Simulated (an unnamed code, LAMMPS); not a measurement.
# A vacancy of Al at several sites of amorphous 28Y2O3-72Al2O3 (mol %) (90 atoms), part 2 of 4

At which site of amorphous 28Y2O3-72Al2O3 (mol %) (90 atoms) does a vacancy of Al cost least, and what about the site decides it?

unnamed code; Kohn-Sham DFT, RPBE, PAW (set soft_2), plane waves.

The cell: 10 Y, 26 Al and 54 O. The quench rate of 20 K/ps far exceeds what a furnace or splat quench reaches. The starting topology of bonds comes from the classical model. Only the Γ point is sampled, in a cell whose shortest periodic width is 10 Å.

So far. Step 2 (Single point at the start): The r.m.s. force at the start is 0.52 eV/Å. Step 3 (Relaxation): The relaxation converged after 9 steps, 1.96 eV below its start, with a largest force component of 0.031 eV/Å.

### Step 4. Single point at the relaxed geometry

One more single point at the end of the walk gives the fuller output and checks the residual forces.

Input file input.yaml:

```yaml
crystal:
  lattice:
    - [10.29549, 0.0, 0.0]
    - [0.0, 10.29549, 0.0]
    - [0.0, 0.0, 10.29549]
  atoms:
    - { symbol: "Y", position: [0.12789, 0.41586, 0.54508] }
    - { symbol: "Y", position: [0.15715, 0.24248, 0.2512] }
    - { symbol: "Y", position: [0.1176, 0.79976, 0.93845] }
    - { symbol: "Y", position: [0.73606, 0.70624, 0.18047] }
    - { symbol: "Y", position: [0.44232, 0.71019, 0.93188] }
    - { symbol: "Y", position: [0.28581, 0.3793, 0.9273] }
    [... 78 atom lines left out ...]
    - { symbol: O, position: [0.36956, 0.09002, 0.4964] }
    - { symbol: O, position: [0.5228, 0.04639, 0.74663] }
    - { symbol: O, position: [0.84772, 0.13708, 0.9617] }
    - { symbol: O, position: [0.70865, 0.15416, 0.26748] }
    - { symbol: O, position: [0.9829, 0.06728, 0.30927] }
    - { symbol: O, position: [0.40058, 0.86202, 0.32392] }
kpoints:
  mp_grid: { grid: [1, 1, 1] }
hamiltonian:
  xc: rpbe
scf:
  occupations: { method: fixed }
output:
  forces: true
  stress: true
  populations: true
  dos:
    method: { smearing: { sigma: 0.1 } }
    de: 0.1
    projected: { site_lists: { Al: [Al], O: [O], "Y": ["Y"] } }
  eigenvalues: true
  write_density: true
  write_potential: true
  volumetric_format: npy
```

Command:

```
dft run input.yaml --threads 4 --pin off --max-ram 8192MiB --backend cpu --events-out ev --progress --plain --runs-dir out
```

Numbers of over 12 decimals in the logs are rounded to 6 here.

The program printed:

```text
[...]
Crystal: 90 atoms, lattice volume = 1091.292 Å³
Basis set: ecut = 420 eV, 21247 PW (Γ), exchange–correlation on 144×144×144 points (8 copies of the dense FFT grid, shifted against one another)
Bands: 346, of which v1, the nominal top of the filled ones, is band 256 counted from 1 (255 counted from 0)
Symmetry: 1 space group operations
[...]
k-points: 1
[...]
SCF iter   1: F=—  HF=-83478.435641 eV  |F-HF|=—  |Δ(HF+E_count)|=         —  Δρ=5.04e-3  dr2=3.04e-1  ethr=1.77e-3  ⟨swp⟩=5.0  Hψ=1183  notcnv=0  defer=87
[...]
SCF iter  10: F=-83478.401577 eV  HF=-83478.401577 eV  |F-HF|=2.62e-8  |Δ(HF+E_count)|=   1.23e-7  Δρ=1.11e-6  dr2=1.47e-8  ethr=1.95e-11  ⟨swp⟩=19.0  Hψ=3001  notcnv=0
SCF 1 converged in 10 iterations: F = -83478.401577 eV  dr2 = 1.47e-8
[...]
SCF converged after 10 iterations
Free energy (F): -83478.401577 eV
[...]
Internal energy: -83478.401577 eV  (E = F + TS)
E sigma→0 (E₀):  -83478.401577 eV
Fermi energy:    6.316770 eV
[...]
--- Forces (eV/Å), atoms counted from 1 ---
  atom   1  Y      0.00397621     0.01442209     0.01963173
  atom   2  Y      0.00060225     0.00904985    -0.00529905
  atom   3  Y      0.00926654     0.00338401    -0.00328611
  atom   4  Y     -0.00371343    -0.00277961    -0.02069101
  atom   5  Y     -0.01833055     0.00278064     0.01054238
  atom   6  Y     -0.01270696     0.01759092     0.01153404
  atom   7  Y     -0.00138568    -0.00633469     0.01833673
  atom   8  Y     -0.01258666    -0.00986505    -0.00819347
  atom   9  Y     -0.00543275     0.00728065    -0.02352063
  atom  10  Y      0.01357584    -0.00409707    -0.00753411
  atom  11  Al     0.00935886     0.00384765    -0.00587653
  atom  12  Al     0.00232871    -0.00290868     0.00667377
  atom  13  Al     0.00135915    -0.00562938     0.01082088
  atom  14  Al    -0.01623343     0.00052379    -0.01428633
[...]
atom  89  O     -0.00154279    -0.00051392     0.00341852
  atom  90  O     -0.00075670     0.00672573     0.00999702
  max |Σ_I F_I| component: 1.42e-4 eV/Å
--- Stress (GPa, compression-positive) ---
        8.881912      -0.223671       1.208637
       -0.223667       6.127638       0.539150
        1.208629       0.539142       6.034249
  P = ⅓ Tr σ = 7.0146 GPa (70.146 kbar)
--- Band table (eV) ---
[...]
--- Löwdin populations: 90 sites ---
  site symbol       q [e]
     0      Y      9.6430
     1      Y      9.6773
     2      Y      9.7248
[...]
89      O      6.8400
  spilling = 0.006637 (of n_electrons = 512.000000)
```

The job ended after 18 s (4 threads of Intel Xeon Platinum 8488C (Sapphire Rapids), shared host; peak memory 1.5 GiB).

Read from the output:

```yaml
free_energy: -83478.4016 eV
free_energy_per_atom: -927.5378 eV/atom
scf_cycles: 10
pressure: 7.015 GPa
r_m_s_force_component: 0.00801 eV/Å
longest_force: 0.04286 eV/Å
fermi_energy: 6.317 eV
spacing_of_highest_filled_and_lowest_empty_level: 3.948 eV
spilling_of_the_projection: 0.006637
```

Löwdin charges by element and coordination (they lack the spilled electrons, 0.038 e an atom on average):

```tsv
element	coordination	atoms	mean charge (e)	spread	least	most
Al	all	26	1.32	0.033	1.26	1.4
Al	4	18	1.32	0.0336	1.26	1.4
Al	5	7	1.31	0.0321	1.27	1.36
Al	6	1	1.30	0	1.30	1.30
O	all	54	-0.812	0.04	-0.864	-0.686
O	2	1	-0.852	0	-0.852	-0.852
O	3	38	-0.818	0.0379	-0.864	-0.734
O	4	15	-0.796	0.041	-0.842	-0.686
Y	all	10	1.30	0.0283	1.26	1.36
Y	5	2	1.28	0.0115	1.26	1.29
Y	6	5	1.29	0.0348	1.26	1.36
Y	7	2	1.31	0.0039	1.30	1.31
Y	9	1	1.32	0	1.32	1.32
```

States in the cell by windows of 1 eV, zero at the Fermi level; the larger projections on atomic orbitals stand beside the total:

```tsv
from (eV)	to (eV)	total	O p	Y d	Al p
-10	-7	0.0	0.0	0.0	0.0
-7	-6	10.9	8.1	0.1	0.7
-6	-5	28.3	21.4	0.5	2.2
-5	-4	37.5	29.2	1.0	4.4
-4	-3	48.6	39.6	2.0	4.6
-3	-2	72.5	62.3	4.0	3.3
-2	-1	77.8	70.9	3.1	1.5
-1	0	47.6	44.7	1.2	0.6
0	1	0.9	0.9	0.0	0.0
1	3	0.0	0.0	0.0	0.0
3	4	1.7	0.0	0.1	0.1
4	5	2.0	0.1	1.3	0.1
```

With fixed occupations the program's Fermi level is the highest filled level; weight inside the gap is the broadening of levels at its edges.

Between -26 and -10 eV lie 168 more states.

The levels nearest the highest filled one (over half full), pooled over k-points and spins:

```tsv
level less the highest filled one (eV)	occupation
-0.402	2
-0.389	2
-0.272	2
-0.254	2
-0.102	2
0	2
3.95	0
4.98	0
5.09	0
5.37	0
5.43	0
5.57	0
```

Valence density in the bc plane at fractional x = 0.104, with atoms of Y and Al and O within 0.2 Å of it. It is the smooth field of the valence electrons, not physical close to the nuclei.

Ten steps, logarithmic in the rise over the least value, from '_' (0.0 e/Å³) to '@' (6.0 e/Å³), each cell a mean:
```
....::--**@@@@@@**--..________..::------==##%%%%%%**--::..
::::::--++##%%%%++--..__________......::==##%%%%%%##==::::
==--::::==++++==--..__________________..--**##%%##++======
**==--::::::::::..______________________..--==++==--==****
**==--::....________________________________......::==**##
++--::......__________........____________________..--++++
::::........__________....::..______________________..::::
............________..::::::....______________________....
..............____..--++++==::............__________......
......::::--::::..--**##%%##++::::::::::::........::::....
....::--++****==--==##%%%%%%**--::--------::....::----::::
..::--++##@@@@##====##%%%%%%**--::------::......::----::::
....--++%%@@@@##==--==****++--::....::::::....::::::::....
__..::--++####++--::::--====--::........::--====--::....__
......::--====--::..::==**##**==::..__..--++####**==::....
::::::::::--====--::--++##%%##++::....::==##@@@@%%++--::..
::--::::--++**##**==--++**##**==--------==##@@@@%%++--..::
::----::--**##%%##++----========++****++==++**##**==::....
::--::::--++######==::....::::++##%%%%##==--------::......
::::......--++++==--..........==##%%%%##==::....::--------
::....____..::::::......____..--++****++--......::--====--
::..____....::::......________..--====--::......::==++++--
..____..::======--..__________..--====--::::::----======--
......::==##%%##++::..________..--======--==**##**==--::::
```
Columns run along b (10.3 Å), rows up along c (10.3 Å). Atoms in or near the plane, at fractional coordinates: Y at (0.80, 0.94), Al at (0.94, 0.25), Al at (0.76, 0.49), O at (0.22, 0.97), O at (0.79, 0.33), O at (0.19, 0.49).

Electrostatic potential energy in the bc plane at fractional x = 0.104, with atoms of Y and Al and O within 0.2 Å of it. With pseudopotentials it is smooth inside the atoms' cores, unlike the true potential.

Ten even steps from '_' (-41 eV) to '@' (12 eV), each cell a mean:
```
@@%%%%%%##::__::##@@@@@@@@@@@@@@@@@@@@@@##--______--##@@@@
%%##**##%%==::==%%@@@@@@@@@@@@@@@@@@@@%%**::______::##%%@@
##******##%%%%@@@@@@@@@@@@@@@@@@@@@@@@@@##==..__..++%%%%%%
##******##@@@@@@@@@@@@@@@@@@@@@@@@@@@@@@%%##**++**%%%%%%**
##%%####%%@@@@@@@@@@@@@@@@@@@@@@@@@@@@@@@@@@%%%%%%@@@@##++
@@@@@@@@@@@@@@@@@@@@@@@@@@@@@@@@@@@@@@@@@@@@@@@@@@@@@@@@%%
@@@@@@@@@@@@@@@@@@@@@@@@@@@@@@@@@@@@@@@@@@@@@@@@@@@@@@@@@@
@@@@@@@@@@@@@@@@@@@@@@%%%%@@@@@@@@@@@@@@@@@@@@@@@@@@@@@@@@
@@%%%%%%@@@@@@@@@@%%##**++**%%@@@@@@@@@@@@@@@@@@@@@@@@@@@@
%%%%%%%%@@@@@@@@%%##==..__..++%%@@@@@@@@%%%%##%%%%@@@@@@@@
%%%%##%%%%####@@%%**..______--##@@@@@@%%##******##%%@@@@@@
@@%%%%%%==....**%%##::______==%%@@@@@@%%**####****%%@@@@@@
@@@@@@%%==__..++%%%%**==--++##%%@@@@@@%%****##****%%@@@@@@
@@@@@@@@%%++**%%@@@@%%%%%%%%@@@@@@@@@@%%##******%%@@@@@@@@
@@@@@@@@@@@@%%%%@@@@@@@@##**%%@@@@@@@@@@%%##++++##@@@@@@@@
%%@@@@@@@@%%######%%@@%%==--++@@@@@@@@@@@@++..__--%%%%####
##%%@@@@%%**--::==##%%@@##++##%%%%####%%%%**..__--##******
**%%@@@@##--____..++%%@@@@@@@@##++::::++##%%##**##****%%##
**%%@@@@##==..__::**%%@@@@@@%%**::____::**%%@@@@%%****####
##@@@@@@%%##++++**%%@@@@@@@@%%**::____::**%%@@@@@@%%******
@@@@@@@@@@%%%%%%%%@@@@@@@@@@@@##++====**%%@@@@@@@@@@%%%%%%
@@@@@@@@@@@@@@@@@@@@@@@@@@@@@@@@%%%%%%%%@@@@@@@@@@@@@@@@@@
@@@@@@@@@@@@@@@@@@@@@@@@@@@@@@@@@@@@@@@@@@%%%%##%%@@@@@@@@
@@@@@@@@@@**--++%%@@@@@@@@@@@@@@@@@@@@@@%%**==::==##%%@@@@
```
Columns run along b (10.3 Å; values clipped at the 3rd and 97th percentile), rows up along c (10.3 Å). Atoms in or near the plane, at fractional coordinates: Y at (0.80, 0.94), Al at (0.94, 0.25), Al at (0.76, 0.49), O at (0.22, 0.97), O at (0.79, 0.33), O at (0.19, 0.49).

Filled and empty levels are parted by 3.95 eV (at Γ alone); a semilocal functional tends to put such gaps too low. In a disordered cell it changes from sample to sample, and tail or defect levels can set it. Mean Löwdin charges: Al +1.32, O -0.81, Y +1.30 e (they miss 0.66 % of the electrons, so they add up to more than the cell's charge).

(Part 2 of 4 ends here.)

[Logs are printed without paths, hosts, clocks, repeated set-up lines and the standing remarks that a program may print on its own settings, such as how far it seeks lower states.]

[Hosts, paths, dates, database ids (printed as entryN), source tags and the programs' standing remarks are cut or masked in the printed files.]
